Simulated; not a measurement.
## Bands, cutoff and cost in G0W0 for HfS2/HfS2 (1T bilayer)

Aim: see how the G0W0 gap of HfS2/HfS2 (1T bilayer) on PBEsol moves with empty bands and screening cutoff, and what each rung costs.

Main program and level: unnamed code; G0W0 on PBEsol, plane waves, PAW; PAW set soft_1.

## (1) Starting point

The cell holds 6 atoms: 2 Hf and 4 S. Cell: a = 3.570 Å, b = 3.570 Å, c = 40.500 Å, α = 90.0°, β = 90.0°, γ = 120.0°. Regions: layer 1 (HfS2), 3 atoms (1 Hf and 2 S); layer 2 (HfS2), 3 atoms (1 Hf and 2 S). Vacuum lies along c.

The structure was relaxed with PBEsol-D3(BJ). The runs that relaxed it are not among those shown. Spin-orbit coupling is left out unless a step names it. The Coulomb interaction is cut off across the vacuum.

## (2) 266 empty bands, screening to 41 eV

Now the one-shot GW correction: screening in the RPA, then the self-energy of the levels asked for. This step takes PAW set soft_1 files.

input.yaml

```yaml
crystal:
  lattice:
    - [3.5703808784, 0.0, 0.0]
    - [-1.7851904392, 3.0920405419, 0.0]
    - [0.0, 0.0, 40.5]
  atoms:
    - { symbol: Hf, position: [0.0, 0.0, 0.4290814333] }
    - { symbol: S, position: [0.3333333333, 0.6666666667, 0.4648810298] }
    - { symbol: S, position: [0.6666666667, 0.3333333333, 0.393216192] }
    - { symbol: Hf, position: [0.3333333333, 0.6666666667, 0.5709185667] }
    - { symbol: S, position: [0.6666666667, 0.3333333333, 0.606783808] }
    - { symbol: S, position: [0.0, 0.0, 0.5351189702] }
  periodic: [true, true, false]
kpoints:
  mp_grid: { grid: [6, 6, 1] }
hamiltonian:
  xc: pbesol
  pseudopotentials: { kind: paw, paw: { folder: soft_1 }, xc_functional: pbe }
scf:
  occupations: { method: fixed }
gw:
  n_empty_bands: 266
  ecut_chi: 41
  qp_bands: [v2, c2]
  qp_kpoints: band_edges
  screening: { model: contour_deformation }
```

Launch:

```sh
$ dft run input.yaml --threads 8 --pin off --max-ram 17510MiB --backend cpu --events-out ev --progress --plain --runs-dir out
```

Numbers of over 12 decimals in the logs are rounded to 6 here.

Log:

```text
Engine: dft, aarch64-unknown-linux-gnu
Pseudopotentials: kind: paw
Pseudopotential: Hf, paw, valence charge 26, recommended cutoff 420 eV (normal), soft_1/Hf.paw
Pseudopotential: S, paw, valence charge 6, recommended cutoff 420 eV (normal), soft_1/S.paw
Functional definition: PBEsol
  exchange = pbesol_x
  correlation = pbesol_c
Crystal: 6 atoms, lattice volume = 447.110 Å³
Basis set: ecut = 420 eV, 8637 PW (Γ)
Bands: 46, of which v1, the nominal top of the filled ones, is band 38 counted from 1 (37 counted from 0)
Symmetry: 12 space group operations
Space group: P-3m1 (ITA 164), of the structure as read, at distance tolerance 7.6e-5 Å
k-points: 7 of 36
Non-local potential: Hf, projectors of the file, l = 0: 3, l = 1: 2, l = 2: 2, l = 3: 3
Non-local potential: S, projectors of the file, l = 0: 2, l = 1: 2, l = 2: 1
PAW form: soft (Blöchl's): semilocal exchange-correlation on the pseudo side does not see the compensation charge
PAW frozen core: Hf, regenerated for the run's functional, and the local potential with it (the file was generated under x = pbe(κ = 0.804, μ = 0.219515), c = pbe(β = 0.066725))
PAW frozen core: S, regenerated for the run's functional, and the local potential with it (the file was generated under x = pbe(κ = 0.804, μ = 0.219515), c = pbe(β = 0.066725))
PAW one-centre angular grid: Hf, 590 points (default); XC on 64 Gauss nodes
PAW one-centre angular grid: S, 110 points (default); XC on 64 Gauss nodes
Initial density: superposition of atomic densities (neutral atoms: chi_scale 0, normalization atom)
Initial wavefunctions: pseudopotential atomic-orbital guess
Functional: x = pbesol(κ = 0.804, μ = 0.123457), c = pbesol(β = 0.046)
SCF iter   1: F=—  HF=-34748.147012 eV  |F-HF|=—  |Δ(HF+E_count)|=         —  Δρ=2.69e-2  dr2=4.84e0  ethr=3.10e-3  ⟨swp⟩=7.0  Hψ=1586  notcnv=0  defer=39
preconditioner: auto → Resta (q_TF=auto, 2.031 Å⁻¹)  ε∞=2.4  [insulator: Δε(μ)=1.644 eV  Ē_g=11.560 eV  n_scr=26 (ndim 8)  ℏωp=13.6 eV  f_vac=0.699  ε∞_Penn≈2.4  vacuum switching on, ρ_ref=9.7e-3 e/Å³]
SCF iter   2: F=—  HF=-34746.696776 eV  |F-HF|=—  |Δ(HF+E_count)|=    1.45e0  Δρ=1.05e-2  dr2=5.59e-1  ethr=3.10e-3  ⟨swp⟩=4.1  Hψ=757  notcnv=0  defer=39
SCF iter   3: F=—  HF=-34746.590318 eV  |F-HF|=—  |Δ(HF+E_count)|=   1.06e-1  Δρ=5.15e-3  dr2=1.09e-1  ethr=7.36e-4  ⟨swp⟩=3.4  Hψ=771  notcnv=0  defer=40
SCF iter   4: F=—  HF=-34746.582556 eV  |F-HF|=—  |Δ(HF+E_count)|=   7.76e-3  Δρ=2.34e-3  dr2=1.53e-2  ethr=1.43e-4  ⟨swp⟩=3.6  Hψ=660  notcnv=0  defer=42
SCF iter   5: F=—  HF=-34746.584749 eV  |F-HF|=—  |Δ(HF+E_count)|=   2.19e-3  Δρ=6.00e-4  dr2=5.88e-3  ethr=2.02e-5  ⟨swp⟩=4.1  Hψ=817  notcnv=0  defer=42
SCF iter   6: F=—  HF=-34746.583411 eV  |F-HF|=—  |Δ(HF+E_count)|=   1.34e-3  Δρ=3.24e-4  dr2=2.11e-3  ethr=7.73e-6  ⟨swp⟩=3.9  Hψ=588  notcnv=0  defer=42
SCF iter   7: F=—  HF=-34746.583156 eV  |F-HF|=—  |Δ(HF+E_count)|=   2.55e-4  Δρ=1.21e-4  dr2=7.73e-5  ethr=2.77e-6  ⟨swp⟩=3.4  Hψ=592  notcnv=0  defer=40
SCF iter   8: F=—  HF=-34746.583173 eV  |F-HF|=—  |Δ(HF+E_count)|=   1.74e-5  Δρ=5.12e-5  dr2=1.11e-5  ethr=1.02e-7  ⟨swp⟩=3.4  Hψ=741  notcnv=0  defer=39
SCF iter   9: F=—  HF=-34746.583194 eV  |F-HF|=—  |Δ(HF+E_count)|=   2.06e-5  Δρ=1.42e-5  dr2=1.09e-6  ethr=1.46e-8  ⟨swp⟩=3.0  Hψ=675  notcnv=0  defer=39
SCF iter  10: F=—  HF=-34746.583194 eV  |F-HF|=—  |Δ(HF+E_count)|=   9.31e-8  Δρ=4.68e-6  dr2=1.49e-7  ethr=1.43e-9  ⟨swp⟩=3.1  Hψ=670  notcnv=0  defer=39
SCF iter  11: F=-34746.583194 eV  HF=-34746.583194 eV  |F-HF|=1.78e-9  |Δ(HF+E_count)|=   2.05e-8  Δρ=1.17e-6  dr2=7.14e-9  ethr=1.32e-10  ⟨swp⟩=32.4  Hψ=2053  notcnv=0
SCF 1 converged in 11 iterations: F = -34746.583194 eV  dr2 = 7.14e-9
  greatest PAW one-centre occupation: 0.998 electrons in one spin orbital (limit 2), on the Hf atom at site 3 (counted from 0), in its partial waves of l = 0
NSCF: frozen V_eff on 7 k-points
G₀W₀ screening: q 1/7
[... further progress lines ...]
SCF converged after 11 iterations
Free energy (F): -34746.583194 eV
Harris-Foulkes:  -34746.583194 eV  (|F-HF|=1.78e-9)
Internal energy: -34746.583194 eV  (E = F + TS)
E sigma→0 (E₀):  -34746.583194 eV
Fermi energy:    -6.200678 eV
--- Per-component energies (eV) ---
  E_band       = -1573.283270
  E_kinetic    = 1236.299122
  E_local      = -332532.198411  (includes V_loc(G=0)·N_el)
  E_nonlocal   = 274.889232
  E_hartree    = 165226.150699
  E_xc         = -881.104646
  E_vxc        = -839.305456  (∫ρ·V_xc dr)
  E_paw        = -17523.447731  (= ΣΔE_a)
  E_vpaw       = -165.252049  (= ΣTr[D̂ρ^β])
  E_aug_tail   = 0.000175  (compensation charges beyond the density's cutoff)
  E_ewald      = 149450.078456
  E_core_change = 2.749910  (= ΣΔE_core)
  E_smearing   = -0.000000  (= −TS)
  E_closure    = 0.000000  (closes the sum)
  Σ components = -34746.583194   (vs F -34746.583194, Δ=0.00e0)
--- Band table (eV; the first three rows and the last of 7) ---
  k-point 0: bands = [... 34 lower, -6.3059, -6.3059, -6.2007, -6.2007, -4.3119, -4.3119, -4.2878, -4.2878, ... 4 higher]
  k-point 1: bands = [... 34 lower, -7.0605, -6.9539, -6.8288, -6.5076, -4.5382, -4.3805, -3.5020, -3.4286, ... 4 higher]
  k-point 2: bands = [... 34 lower, -7.4199, -7.3441, -7.2706, -7.1895, -5.1870, -4.8556, -2.5375, -2.4621, ... 4 higher]
  k-point 6: bands = [... 34 lower, -8.2954, -8.2633, -7.8632, -7.8632, -3.4939, -3.4939, -2.8262, -2.6648, ... 4 higher]
--- G₀W₀: contour deformation, 7 samples at zero and on the imaginary axis and 1 off it, 36 q-points, 266 empty bands' worth ---
  eigenvalues of the whole cell's RPA ε∞ on this k-mesh (on a slab, of 1 + 4πα/V) = 1.2299, 4.6219, 4.6219; static W/v taken at q = 0 is 0.390031
  gw.qp_kpoints: band_edges: 4 of 7 stored k-points solved, in 1 pass; an edge of the gap read off the rows below is read off those points alone
    valence top: of the k-points left out ik 4 came nearest to being solved in a further pass, in band 38 (counted from 1, as in the quasiparticle table): it holds the edge there only if its correction is more favourable than any solved in that band by at least 0.685 eV; those differ by 0.111 eV
    conduction bottom: of the k-points left out ik 5 came nearest to being solved in a further pass, in band 39 (counted from 1, as in the quasiparticle table): it holds the edge there only if its correction is more favourable than any solved in that band by at least 1.003 eV; those differ by 0.198 eV
    ik  band        ε_KS         Σx   Σc(E_QP)       V_xc       Z   E_QP_lin       E_QP  E_QP is
     0    37     -6.2007   -18.6893     2.0941   -16.4900  0.7406    -6.3062    -6.3059  root
     0    38     -6.2007   -18.6893     2.0941   -16.4900  0.7406    -6.3062    -6.3059  root
     0    39     -4.3119   -10.8627    -4.2584   -16.1153  0.7422    -3.2788    -3.3177  root
     0    40     -4.3119   -10.8627    -4.2584   -16.1153  0.7422    -3.2788    -3.3177  root
     1    37     -6.8288   -18.1724     2.0209   -16.0384  0.7357    -6.9423    -6.9419  root
     1    38     -6.5076   -18.1740     2.2865   -15.7337  0.7320    -6.6621    -6.6614  root
     1    39     -4.5382   -10.4625    -4.0004   -15.3771  0.7447    -3.5933    -3.6240  root
     1    40     -4.3805   -10.6886    -4.0570   -15.6832  0.7414    -3.4089    -3.4428  root
     2    37     -7.2706   -18.4664     2.3972   -15.8815  0.7299    -7.4593    -7.4583  root
     2    38     -7.1895   -18.1894     2.5674   -15.4111  0.7212    -7.4021    -7.4005  root
     2    39     -5.1870   -10.0839    -3.6282   -14.5394  0.7499    -4.3377    -4.3596  root
     2    40     -4.8556   -10.4945    -3.7666   -15.1433  0.7440    -3.9450    -3.9733  root
     3    37     -7.4262   -18.6159     2.6152   -15.7614  0.7260    -7.6674    -7.6655  root
     3    38     -7.2503   -18.7408     2.5633   -15.9611  0.7301    -7.4682    -7.4667  root
     3    39     -5.4053   -10.2969    -3.4008   -14.4939  0.7495    -4.5890    -4.6091  root
     3    40     -5.0547   -10.5556    -3.6243   -15.0428  0.7443    -4.1657    -4.1918  root
```

It took 62 s on 8 threads of Arm Neoverse V1, shared host; peak memory 3.3 GiB; 7.8 min of CPU time.

Reading the cycles: dr2 is the Hartree energy of the density residual (eV), the measure of convergence; HF is the Harris–Foulkes estimate of the energy, which meets the free energy F at convergence.

This step gave:

```
bands summed                                 : 304
plane waves in the screening matrix          : 241
q-points in the mesh                         : 36
G0W0 gap on the mesh                         : 1.697 eV
k of the valence top                         : 0, 0, 0
k of the conduction bottom                   : 0, -0.5, 0
starting gap on the mesh                     : 0.7954 eV
Z at the valence top                         : 0.7406
Z at the conduction bottom                   : 0.7495
least direct G0W0 gap on the computed points : 2.858 eV
```

The gap on the mesh goes from 0.80 eV to 1.70 eV, a correction of +0.90 eV. Between the two edge states, bare exchange in place of the xc potential would open the gap by 6.40 eV, and correlation takes back 5.49 eV.

## (3) 659 empty bands, screening to 75 eV

Bands and screening cutoff are moved together, since each hides the error of the other.

input.yaml: that of step 2 with these lines changed.

```diff
@@ -20,5 +20,6 @@
   occupations: { method: fixed }
+  convergence: { dr2_threshold: 1.0e-10 }
 gw:
-  n_empty_bands: 266
-  ecut_chi: 41
+  n_empty_bands: 659
+  ecut_chi: 75.0
   qp_bands: [v2, c2]
```

Log:

```text
[...]
Crystal: 6 atoms, lattice volume = 447.110 Å³
Basis set: ecut = 420 eV, 8637 PW (Γ)
Bands: 46, of which v1, the nominal top of the filled ones, is band 38 counted from 1 (37 counted from 0)
[... 1 set-up line as in the run before ...]
[...]
k-points: 7 of 36
[...]
SCF iter   1: F=—  HF=-34748.147012 eV  |F-HF|=—  |Δ(HF+E_count)|=         —  Δρ=2.69e-2  dr2=4.84e0  ethr=3.10e-3  ⟨swp⟩=7.0  Hψ=1586  notcnv=0  defer=39
[...]
SCF iter  14: F=-34746.583194 eV  HF=-34746.583194 eV  |F-HF|=4.37e-11  |Δ(HF+E_count)|=  1.38e-10  Δρ=7.18e-8  dr2=2.50e-11  ethr=1.00e-12  ⟨swp⟩=33.0  Hψ=2054  notcnv=0
SCF 1 converged in 14 iterations: F = -34746.583194 eV  dr2 = 2.50e-11
[...]
NSCF: frozen V_eff on 7 k-points
G₀W₀ screening: q 1/7
[... further progress lines ...]
SCF converged after 14 iterations
Free energy (F): -34746.583194 eV
[...]
Internal energy: -34746.583194 eV  (E = F + TS)
E sigma→0 (E₀):  -34746.583194 eV
Fermi energy:    -6.200649 eV
[...]
--- Band table (eV; the first three rows and the last of 7) ---
  k-point 0: bands = [... 34 lower, -6.3059, -6.3059, -6.2006, -6.2006, -4.3118, -4.3118, -4.2878, -4.2878, ... 4 higher]
  k-point 1: bands = [... 34 lower, -7.0605, -6.9538, -6.8288, -6.5076, -4.5382, -4.3804, -3.5020, -3.4286, ... 4 higher]
  k-point 2: bands = [... 34 lower, -7.4199, -7.3441, -7.2706, -7.1895, -5.1869, -4.8555, -2.5375, -2.4620, ... 4 higher]
  k-point 6: bands = [... 34 lower, -8.2954, -8.2632, -7.8632, -7.8632, -3.4939, -3.4939, -2.8261, -2.6647, ... 4 higher]
[...]
bands read: the sum over 697 bands ends inside a degenerate multiplet in 1 slot, whose members it reads at an even weight; the widest, k=6: bands 697 to 698 (counted from 1) at 1/2 each
[...]
0    37     -6.2006   -18.6893     1.7938   -16.4900  0.7322    -6.6108    -6.6062  root
     0    38     -6.2006   -18.6893     1.7938   -16.4900  0.7322    -6.6108    -6.6062  root
     0    39     -4.3118   -10.8627    -4.5035   -16.1153  0.7364    -3.5423    -3.5627  root
     0    40     -4.3118   -10.8627    -4.5035   -16.1153  0.7364    -3.5423    -3.5627  root
     1    37     -6.8288   -18.1724     1.7438   -16.0384  0.7281    -7.2239    -7.2190  root
     1    38     -6.5076   -18.1740     2.0119   -15.7337  0.7234    -6.9417    -6.9360  root
     1    39     -4.5382   -10.4625    -4.2345   -15.3771  0.7390    -3.8421    -3.8581  root
     1    40     -4.3804   -10.6886    -4.2965   -15.6832  0.7356    -3.6650    -3.6823  root
[...]
3    37     -7.4262   -18.6159     2.3553   -15.7614  0.7185    -7.9346    -7.9253  root
     3    38     -7.2503   -18.7408     2.2934   -15.9611  0.7226    -7.7447    -7.7365  root
     3    39     -5.4052   -10.2969    -3.6170   -14.4939  0.7439    -4.8159    -4.8254  root
     3    40     -5.0547   -10.5556    -3.8546   -15.0428  0.7384    -4.4094    -4.4220  root
```

It took 5.2 min on 8 threads; peak memory 8.7 GiB; 39 min of CPU time.

This step gave:

* bands summed: 697
* plane waves in the screening matrix: 711
* q-points in the mesh: 36
* G0W0 gap on the mesh: 1.781 eV
* k of the valence top: 0, 0, 0
* k of the conduction bottom: 0, -0.5, 0
* starting gap on the mesh: 0.7954 eV
* Z at the valence top: 0.7322
* Z at the conduction bottom: 0.7439
* least direct G0W0 gap on the computed points: 2.911 eV

Against the run with 6×6×1 mesh, 266 empty bands, screening to 41 eV, PAW set soft_1 files, the gap moves by +0.08 eV.

## (4) The runs together

Times are wall times on 8 threads of Arm Neoverse V1, shared host, good to a factor of about two.

```
 mesh           files            frequency  bands summed  cutoff (eV)  start (eV)  G0W0 (eV)     time  host memory (GiB)
6×6×1  PAW set soft_1  contour deformation           304           41       0.795      1.697     62 s                3.3
6×6×1  PAW set soft_1  contour deformation           697           75       0.795      1.781  5.2 min                8.7
```

How the two edges are built up, in eV (the quasiparticle level is the starting level plus Σx plus Σc less Vxc):

```
      run               edge  start      Σx     Σc     Vxc     Z     QP
304 bands        valence top  -6.20  -18.69   2.09  -16.49  0.74  -6.31
304 bands  conduction bottom  -5.41  -10.30  -3.40  -14.49  0.75  -4.61
697 bands        valence top  -6.20  -18.69   1.79  -16.49  0.73  -6.61
697 bands  conduction bottom  -5.41  -10.30  -3.62  -14.49  0.74  -4.83
```

## (5) What came out

```
304 bands, 41 eV                    : 1.697 eV
697 bands, 75 eV                    : 1.781 eV
estimated limit in bands and cutoff : 1.85 eV
mesh and start                      : 6×6×1, PBEsol
```

**Reading.** A line in one over the bands through the two rungs gives 1.85 eV, +0.06 eV from the top rung; with two points alone it is an unchecked estimate. The rungs stand 0.15 eV (304 bands) and 0.06 eV (697 bands) from it. From 304 to 697 bands the gap moves by +0.08 eV while the time grows 5.0-fold. Σc changes by −0.30 eV at the valence top and −0.22 eV at the conduction bottom, so the levels themselves move more than the gap between them. The mesh in the plane is coarse for a sheet; gap and any exciton binding can still move on denser ones. The many-body steps are scalar-relativistic: spin-orbit coupling is not in them.

[Paths, hosts, dates, memory and timing lines, banners, echoed tables and standing remarks are left out of the program output.]

[Logs are printed without paths, hosts, clocks, repeated set-up lines and the standing remarks that a program may print on its own settings, such as how far it seeks lower states.]

[Runs of the session that timed out or met a known fault of the program may be left out.]

[Cells called generated may have been cut or substituted from an entry of the Crystallography Open Database or the Materials Project.]

[Hosts, paths, dates, database ids (printed as entryN), source tags and the programs' standing remarks are cut or masked in the printed files.]
